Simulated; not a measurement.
# Minibands of SrO/MgS superlattices, part 2 of 4

Wanted: band edges and complex bands along the stacking of SrO/MgS. The crystals are SrO rock salt(001) and MgS rock salt(001), on a common net of side 3.677 Å (+0.0 % and -0.6 % against typed lattice constants near PBE's). Layer spacings come from each crystal relaxed along the normal on that net, and the joins take the mean spacing. The stacks are then relaxed. The first steps treat the bulk crystals alone.

PBE DFT, plane waves, PAW files (the session's first sound run).

So far, gap on path (eV): step 3 (band edges, strain 0, crystal SrO rock salt(001)) 3.32.

### Step 5. The bulk crystal and its band edges, strain -0.0057, crystal MgS rock salt(001)

The band edges of the next crystal.

Input file input.yaml:

```yaml
crystal:
  lattice:
    - [3.677, 0.0, 0.0]
    - [0.0, 3.677, 0.0]
    - [0.0, 0.0, 5.2487512689]
  atoms:
    - { symbol: S, position: [0.0, 0.0, 0.0] }
    - { symbol: Mg, position: [0.5, 0.5, 0.0] }
    - { symbol: S, position: [0.5, 0.5, 0.5] }
    - { symbol: Mg, position: [0.0, 0.0, 0.5] }
kpoints:
  mp_grid: { grid: [8, 8, 6] }
  band_path: { path: [VBM, CBM], npoints: 24 }
scf:
  occupations: { method: fixed }
  max_iter: 120
hamiltonian:
  xc: pbe
output:
  eigenvalues: true
checkpoint:
  write: MgS.run
  compress: false
  write_wavefunctions: false
```

The run is started by

```bash
$ dft run input.yaml --threads 4 --pin off --max-ram 10240MiB --backend cpu --events-out ev --progress --plain --runs-dir out
```

Numbers of over 12 decimals in the logs are rounded to 6 here.

The program printed:

```text
[...]
Crystal: 4 atoms, lattice volume = 70.965 Å³
Basis set: ecut = 420 eV, 1409 PW (Γ)
Bands: 20, of which v1, the nominal top of the filled ones, is band 16 counted from 1 (15 counted from 0)
Symmetry: 32 space group operations
[...]
k-points: 60 of 384
[...]
SCF iter   1: F=—  HF=-5657.497566 eV  |F-HF|=—  |Δ(HF+E_count)|=         —  Δρ=4.80e-4  dr2=9.73e-5  ethr=1.77e-3  ⟨swp⟩=5.0  Hψ=4998  notcnv=0  defer=118
[...]
SCF iter   6: F=-5657.495386 eV  HF=-5657.495386 eV  |F-HF|=2.31e-8  |Δ(HF+E_count)|=   2.17e-7  Δρ=5.98e-6  dr2=3.04e-8  ethr=3.13e-10  ⟨swp⟩=4.4  Hψ=4645  notcnv=0
SCF 1 converged in 6 iterations: F = -5657.495386 eV  dr2 = 3.04e-8
[...]
SCF converged after 6 iterations
Free energy (F): -5657.495386 eV
[...]
Internal energy: -5657.495386 eV  (E = F + TS)
E sigma→0 (E₀):  -5657.495386 eV
Fermi energy:    6.329227 eV
[...]
--- Band table (eV; the first three rows and the last of 60) ---
  k-point 0: bands = [... 12 lower, 4.6685, 6.2893, 6.2893, 6.3292, 9.1099, 9.9665, 10.7324, 14.1609]
  k-point 1: bands = [... 12 lower, 4.7519, 5.8096, 6.1423, 6.1423, 9.3894, 10.5615, 10.8691, 13.6930]
  k-point 2: bands = [... 12 lower, 4.9927, 4.9927, 5.7812, 5.7812, 10.1790, 11.2746, 11.5726, 12.7893]
  k-point 59: bands = [... 12 lower, 3.1005, 3.1005, 4.0137, 4.0137, 11.4713, 11.4713, 14.1783, 14.1783]
```

Run time: 2.8 s. Hardware: 4 threads of Arm Neoverse V1, shared host; peak memory 0.35 GiB; 10 s of CPU time.

This step gave:

```
free energy         : -5657.4954 eV
Fermi energy        : 6.329 eV
gap on the k-mesh   : 2.732 eV
gap on path         : 2.732 eV, by band count; negative where bands overlap
edge places on path : 0, 1.208 1/A along the path
```

The electronic bands at the labelled points (eV, zero at the Fermi level (highest filled level under fixed occupations); v1 is the highest filled band, c1 the lowest empty one):

```
  point     v4     v3     v2     v1    c1    c2    c3    c4
    VBM  -1.66  -0.04  -0.04   0.00  2.78  3.64  4.40  7.83
halfway  -2.57  -2.38  -1.02  -0.95  4.96  5.22  5.60  7.90
    CBM  -1.74  -1.74  -1.66  -1.66  2.73  2.73  4.37  4.37
```

The electronic bands as a text plot (rows in eV, shown from -4.2 to 4.4 only; labels by their first letter):

```
    4.2 |        +++    ++                 +++++++              +
    3.8 | +++++++     ++                     +++  ++
    3.5 |+          ++                          +++++++
    3.1 |      +++++                                +++++++
    2.8 |++++++                                          ++++++++
    2.4 |
    2.1 |
    1.7 |
    1.3 |
    1.0 |
    0.6 |
    0.3 |
   -0.1 |*************
   -0.4 |      **************
   -0.8 |           **       *********
   -1.1 |             ****          *********
   -1.5 |***              ***                ********************
   -1.9 |   **********       **                     *************
   -2.2 |           ***********************************
   -2.6 |                 *****     **     *****
   -2.9 |                      *****  *****
   -3.3 |                         *******  *****
   -3.6 |                 ********       ***********
   -4.0 |*****************                      *****************
         V                                                      C
```

The searched edges give 2.73 eV, as on the mesh.

### Step 6. Relaxing the interfaces, stack SrO 2 / MgS 1, atomic layers of each crystal 2×1

System of this step: SrO (2) / MgS (1). The cell holds 6 atoms: 2 O, 2 Sr, 1 S and 1 Mg. Its edges and angles: a = 3.677 Å, b = 3.677 Å, c = 8.238 Å, α = 77.1°, β = 77.1°, γ = 90.0°. Regions: 0: SrO, 4 atoms (2 O and 2 Sr); 1: MgS, 2 atoms (1 S and 1 Mg). The structure's axis is c.

The stack is relaxed at a fixed cell, since the spacings at the joins were only estimated. The total length stays as laid.

Input file input.yaml:

```yaml
crystal:
  lattice:
    - [3.677, 0.0, 0.0]
    - [0.0, 3.677, 0.0]
    - [1.8385, 1.8385, 7.8167803022]
  atoms:
    - { symbol: O, position: [0.0, 0.0, 0.0] }
    - { symbol: Sr, position: [0.5, 0.5, 0.0] }
    - { symbol: O, position: [0.3339340346, 0.3339340346, 0.3321319307] }
    - { symbol: Sr, position: [-0.1660659654, -0.1660659654, 0.3321319307] }
    - { symbol: S, position: [-0.3330329827, -0.3330329827, 0.6660659654] }
    - { symbol: Mg, position: [0.1669670173, 0.1669670173, 0.6660659654] }
kpoints:
  mp_grid: { grid: [8, 8, 4] }
scf:
  occupations: { method: fixed }
  max_iter: 120
hamiltonian:
  xc: pbe
output:
  eigenvalues: false
  forces: true
relax:
  f_tol: 0.02
  max_steps: 40
```

The program printed:

```text
Warning: crystal.symmetry: narrowed to the stabiliser of the k-point mesh — unitary ops 16 → 4; excluded 12 operations that carry a point of the 8×8×4 mesh (shift [0, 0, 0]) off the mesh (the run samples exactly the mesh kpoints.mp_grid names, as under crystal.symmetry.detect: false, and its converged state has the mesh's symmetry, not the crystal's; ε∞, the Born charges and the force constants of a linear response (`dielectric:` by the response, `phonons.method: dfpt`) are averaged over those of the crystal's operations that the state keeps within a tolerance, where `mesh_tensors`, `unaveraged_element` or `gamma_mean_max_change_ev_ang2` stands beside them; [rest of the remark cut]
settings of this run that can trade accuracy for cost: output.eigenvalues: false. Do not mix this run's numbers with those of runs without the same settings; the input reference describes each key
[...]
Crystal: 6 atoms, lattice volume = 105.685 Å³
Basis set: ecut = 420 eV, 2087 PW (Γ), exchange–correlation on 50×50×120 points (8 copies of the dense FFT grid, shifted against one another)
Bands: 30, of which v1, the nominal top of the filled ones, is band 24 counted from 1 (23 counted from 0)
Symmetry: 4 space group operations
k-points: 78 of 256
[...]
SCF iter   1: F=—  HF=-11057.104349 eV  |F-HF|=—  |Δ(HF+E_count)|=         —  Δρ=1.79e-3  dr2=8.64e-3  ethr=1.77e-3  ⟨swp⟩=5.6  Hψ=10636  notcnv=0  defer=233
[...]
SCF iter   6: F=-11057.099454 eV  HF=-11057.099454 eV  |F-HF|=4.50e-8  |Δ(HF+E_count)|=   8.49e-7  Δρ=1.33e-5  dr2=2.01e-7  ethr=8.85e-9  ⟨swp⟩=3.0  Hψ=8583  notcnv=0
SCF 1 converged in 6 iterations: F = -11057.099454 eV  dr2 = 2.01e-7
[...]
relax step   1: F+E_penalty+E_count = -11057.09945443 eV  Δ(F+E_penalty+E_count) = +0.000e0 eV  max|allowed force component| = 1.957e0 eV/Å  Δτ_max = 0.0000 Å  (6 SCF iters, dr2 threshold 1.00e-5 eV, accepted)
[...]
SCF iter   7: F=-11057.209974 eV  HF=-11057.209974 eV  |F-HF|=2.48e-7  |Δ(HF+E_count)|=   1.61e-6  Δρ=2.22e-5  dr2=5.86e-7  ethr=2.11e-8  ⟨swp⟩=4.0  Hψ=6030  notcnv=0
SCF 2 converged in 7 iterations: F = -11057.209974 eV  dr2 = 5.86e-7
relax step   2: F+E_penalty+E_count = -11057.20997412 eV  Δ(F+E_penalty+E_count) = -1.105e-1 eV  max|allowed force component| = 1.341e0 eV/Å  Δτ_max = 0.1950 Å  (7 SCF iters, dr2 threshold 1.00e-4 eV, accepted)
[...]
SCF iter   6: F=-11057.342909 eV  HF=-11057.342909 eV  |F-HF|=2.97e-7  |Δ(HF+E_count)|=   7.05e-6  Δρ=2.91e-5  dr2=1.52e-6  ethr=5.16e-8  ⟨swp⟩=4.0  Hψ=7423  notcnv=0
SCF 3 converged in 6 iterations: F = -11057.342909 eV  dr2 = 1.52e-6
relax step   3: F+E_penalty+E_count = -11057.34290871 eV  Δ(F+E_penalty+E_count) = -1.329e-1 eV  max|allowed force component| = 1.108e-1 eV/Å  Δτ_max = 0.0916 Å  (6 SCF iters, dr2 threshold 1.00e-4 eV, accepted)
[...]
relax step   4: F+E_penalty+E_count = -11057.34372802 eV  Δ(F+E_penalty+E_count) = -8.193e-4 eV  max|allowed force component| = 6.787e-3 eV/Å  Δτ_max = 0.0063 Å  (5 SCF iters, dr2 threshold 7.67e-7 eV, accepted)
[...]
SCF iter   3: F=-11057.343728 eV  HF=-11057.343728 eV  |F-HF|=1.88e-8  |Δ(HF+E_count)|=   3.19e-9  Δρ=4.90e-6  dr2=2.35e-8  ethr=8.45e-11  ⟨swp⟩=3.0  Hψ=9096  notcnv=0
SCF 5 converged in 3 iterations: F = -11057.343728 eV  dr2 = 2.35e-8
relax step   5: F+E_penalty+E_count = -11057.34372804 eV  Δ(F+E_penalty+E_count) = -2.639e-8 eV  max|allowed force component| = 6.561e-3 eV/Å  Δτ_max = 0.0000 Å  (3 SCF iters, accepted)
SCF converged after 3 iterations
Free energy (F): -11057.343728 eV
[...]
Internal energy: -11057.343728 eV  (E = F + TS)
E sigma→0 (E₀):  -11057.343728 eV
Fermi energy:    7.220775 eV
[...]
--- Forces (eV/Å), atoms counted from 1 ---
  atom   1  O      0.00000039     0.00000039     0.00111791
  atom   2  Sr    -0.00000017    -0.00000017     0.00656053
  atom   3  O     -0.00000039    -0.00000039    -0.00111791
  atom   4  Sr     0.00000017     0.00000017    -0.00656053
  atom   5  S      0.00000000     0.00000000     0.00000000
  atom   6  Mg     0.00000000     0.00000000     0.00000000
  max |Σ_I F_I| component: 1.12e-22 eV/Å
--- Relaxed structure (5 steps of the walk, 5 accepted, 0 SCFs on fresh bases) ---
  F+E_penalty+E_count = -11057.34372804 eV   max|allowed force component| = 6.561e-3 eV/Å
  atoms:
    - { symbol: O, position: [0.00349487, 0.00349487, -0.00698885] }
    - { symbol: Sr, position: [0.492982, 0.492982, 0.014038] }
    - { symbol: O, position: [0.330439, 0.330439, 0.339121] }
    - { symbol: Sr, position: [-0.159048, -0.159048, 0.318094] }
    - { symbol: S, position: [-0.333033, -0.333033, 0.666066] }
    - { symbol: Mg, position: [0.166967, 0.166967, 0.666066] }
[...]
```

Run time: 13 s. Hardware: 4 threads; peak memory 0.52 GiB.

Step by step:

```
step  energy less that of the first step (eV)  largest force component (eV/Å)
   1                                   0.0000                          1.9575
   2                                  -0.1105                          1.3409
   3                                  -0.2435                          0.1108
   4                                  -0.2443                          0.0068
   5                                  -0.2443                          0.0066
```

The atoms that moved most (Å):

```csv
atom,dx,dy,dz,length
Sr2,0.000,0.000,0.110,0.110
Sr4,0.000,0.000,-0.110,0.110
O3,0.000,0.000,0.055,0.055
O1,0.000,0.000,-0.055,0.055
```

Final coordinates:

```cif
data_structure
_symmetry_space_group_name_H-M 'P 1'
_symmetry_Int_Tables_number 1
_cell_length_a 3.6770
_cell_length_b 3.6770
_cell_length_c 8.2379
_cell_angle_alpha 77.104
_cell_angle_beta 77.104
_cell_angle_gamma 90.000
_cell_volume 105.69
loop_
_atom_site_label
_atom_site_type_symbol
_atom_site_fract_x
_atom_site_fract_y
_atom_site_fract_z
_atom_site_occupancy
O1 O 0.00349 0.00349 0.99301 1
Sr2 Sr 0.49298 0.49298 0.01404 1
O3 O 0.33044 0.33044 0.33912 1
Sr4 Sr 0.84095 0.84095 0.31809 1
S5 S 0.66697 0.66697 0.66607 1
Mg6 Mg 0.16697 0.16697 0.66607 1
```

Numbers from this step:

| Item | Value |
| --- | --- |
| free energy | -11057.3437 eV |
| Fermi energy | 7.221 eV |

The largest force component on a free atom ends at 0.0066 eV/Å.

### Step 7. Band edges of the superlattice, atomic layers of each crystal 2×1, k-mesh 8×8×4

The band edges of this cell are searched, off the mesh as well. The next step's energy window follows from its gap.

Input file input.yaml:

```yaml
crystal:
  lattice:
    - [3.677, 0.0, 0.0]
    - [0.0, 3.677, 0.0]
    - [1.8385, 1.8385, 7.8167803022]
  atoms:
    - { symbol: O, position: [0.0034948739, 0.0034948739, -0.0069888456] }
    - { symbol: Sr, position: [0.4929815889, 0.4929815889, 0.0140376305] }
    - { symbol: O, position: [0.3304391607, 0.3304391607, 0.3391207764] }
    - { symbol: Sr, position: [-0.1590475543, -0.1590475543, 0.3180943002] }
    - { symbol: S, position: [-0.3330329827, -0.3330329827, 0.6660659654] }
    - { symbol: Mg, position: [0.1669670173, 0.1669670173, 0.6660659654] }
kpoints:
  mp_grid: { grid: [8, 8, 4] }
  band_path: { path: [VBM, CBM], npoints: 24 }
scf:
  occupations: { method: fixed }
  max_iter: 120
hamiltonian:
  xc: pbe
output:
  eigenvalues: true
  write_potential: true
  write_density: true
  volumetric_format: npy
  elf: true
```

The program printed:

```text
Warning: the atoms were moved onto the symmetric positions of the space group found under crystal.symmetry.tolerance 1.0e-5 (fractional; no operation is sought that the atoms, as they stand in a round, miss by more than twice it, and no atom is moved by as much as it), and the run uses the moved positions. Before a round's move an operation carried an atom to 4.69e-6 Å from where it should land, the largest such dist [...]
[...]
Crystal: 6 atoms, lattice volume = 105.685 Å³
Basis set: ecut = 420 eV, 2087 PW (Γ)
Bands: 30, of which v1, the nominal top of the filled ones, is band 24 counted from 1 (23 counted from 0)
Symmetry: 4 space group operations
k-points: 78 of 256
[...]
SCF iter   1: F=—  HF=-11057.347893 eV  |F-HF|=—  |Δ(HF+E_count)|=         —  Δρ=1.87e-3  dr2=9.66e-3  ethr=1.77e-3  ⟨swp⟩=5.7  Hψ=10643  notcnv=0  defer=232
[...]
SCF iter   7: F=-11057.343790 eV  HF=-11057.343790 eV  |F-HF|=2.86e-9  |Δ(HF+E_count)|=   1.18e-7  Δρ=3.71e-6  dr2=1.27e-8  ethr=2.08e-10  ⟨swp⟩=12.4  Hψ=12550  notcnv=0
SCF 1 converged in 7 iterations: F = -11057.343790 eV  dr2 = 1.27e-8
[...]
SCF converged after 7 iterations
Free energy (F): -11057.343790 eV
[...]
Internal energy: -11057.343790 eV  (E = F + TS)
E sigma→0 (E₀):  -11057.343790 eV
Fermi energy:    7.220894 eV
[...]
--- Band table (eV; the first three rows and the last of 78) ---
  k-point 0: bands = [... 20 lower, 6.9952, 7.0935, 7.0935, 7.2209, 10.4930, 10.6486, 11.8144, 12.6186, ... 2 higher]
  k-point 1: bands = [... 20 lower, 6.9681, 6.9682, 7.0797, 7.0797, 10.5669, 10.7133, 12.0940, 12.1564, ... 2 higher]
  k-point 2: bands = [... 20 lower, 6.9335, 6.9335, 7.0714, 7.0714, 10.5013, 10.8549, 11.9159, 12.5105, ... 2 higher]
  k-point 77: bands = [... 20 lower, 6.6860, 6.7787, 6.7836, 6.8577, 10.5817, 10.6399, 11.6166, 12.6875, ... 2 higher]
```

The job ended after 10 s (4 threads; peak memory 0.49 GiB; 40 s of CPU time).

Numbers from this step:

```yaml
free_energy: -11057.3438 eV
gap_on_the_k_mesh: 3.272 eV
gap_on_path: 3.272 eV, by band count; negative where bands overlap
edge_places_on_path: 0, 0 1/A along the path
```

Levels at VBM (eV): -2.60, -1.27, -0.99, -0.99, -0.23, -0.23, -0.13, -0.13, 0.00, 3.27, 3.43, 4.59, 5.40, 6.15, 6.15.

ELF in the ca plane at fractional y = 0.003, with atoms of O within 0.2 Å of it. It is the smooth field of the valence electrons, not physical close to the nuclei.

Ten even steps from '_' (0.02) to '@' (0.85), each cell a mean:
```
##@@##::--@@@@@@@@++____--++++::______::##@@%%
@@@@**..--@@@@@@@@##....++##%%##++::__..==##@@
####++....##@@@@@@**....++%%%%%%**--..__..--**
::::..____::++**++::____==##%%%%**==..______..
______________....______--**####**--..________
____________..::::::..__..::------::..____....
==::..______..--====--..______________..--==++
%%##--________..::----..______::::____--**%%@@
@@@@**..__----::..__..________----..__==%%@@%%
++@@##..::%%@@%%++..____....____..____==%%@@++
```
Columns run along c (8.2 Å), rows up along a (3.7 Å). Atoms in or near the plane, at fractional coordinates: O at (0.99, 0.00).

Valence density in the ca plane at fractional y = 0.003, with atoms of O within 0.2 Å of it. It is the smooth field of the valence electrons, not physical close to the nuclei.

Ten steps, logarithmic in the rise over the least value, from '0' (0.0 e/Å³) to '9' (6.5 e/Å³), each cell a mean:
```
98534677641112222101368
76423677642122322100246
33212467642123332100013
11101244431112332100001
00000022211012222100000
00000012211011222100001
21000012221001232101122
53200112221101365211345
86311233211001366312468
98523565421011234212479
```
Columns run along c (8.2 Å), rows up along a (3.7 Å). Atoms in or near the plane, at fractional coordinates: O at (0.99, 0.00).

Electrostatic potential energy in the ca plane at fractional y = 0.003, with atoms of O within 0.2 Å of it. With pseudopotentials it is smooth inside the atoms' cores, unlike the true potential.

Values in eV, 6 rows by 16 columns, each cell a mean:
```
-23   2   8  -7 -33 -31  -5   8  11   9   7   5   7  11  10 -12
 11  11   9   1 -18 -24  -4   7  10  10   9  10  11  11  12  12
 10  10   9   8   5   4   6   9  11  10   9  10  11  11  11  10
 10  10   9   9  10  11  11  12  10   7   3   4   8  11  12  11
  7  11   9   8   8  10  12  12  10   3 -12 -13   2  10  11   4
-28   3   8   1  -8  -3   7  11  10   6  -5 -11   1   9   4 -29
```
Columns run along c (8.2 Å; values clipped at the 3rd and 97th percentile), rows up along a (3.7 Å). Atoms in or near the plane, at fractional coordinates: O at (0.99, 0.00).

The searched edges give 3.27 eV, as on the mesh.

(Part 2 of 4 ends here.)

[Logs are printed without paths, hosts, clocks, repeated set-up lines and the standing remarks that a program may print on its own settings, such as how far it seeks lower states.]

[Hosts, paths, dates, database ids (printed as entryN), source tags and the programs' standing remarks are cut or masked in the printed files.]
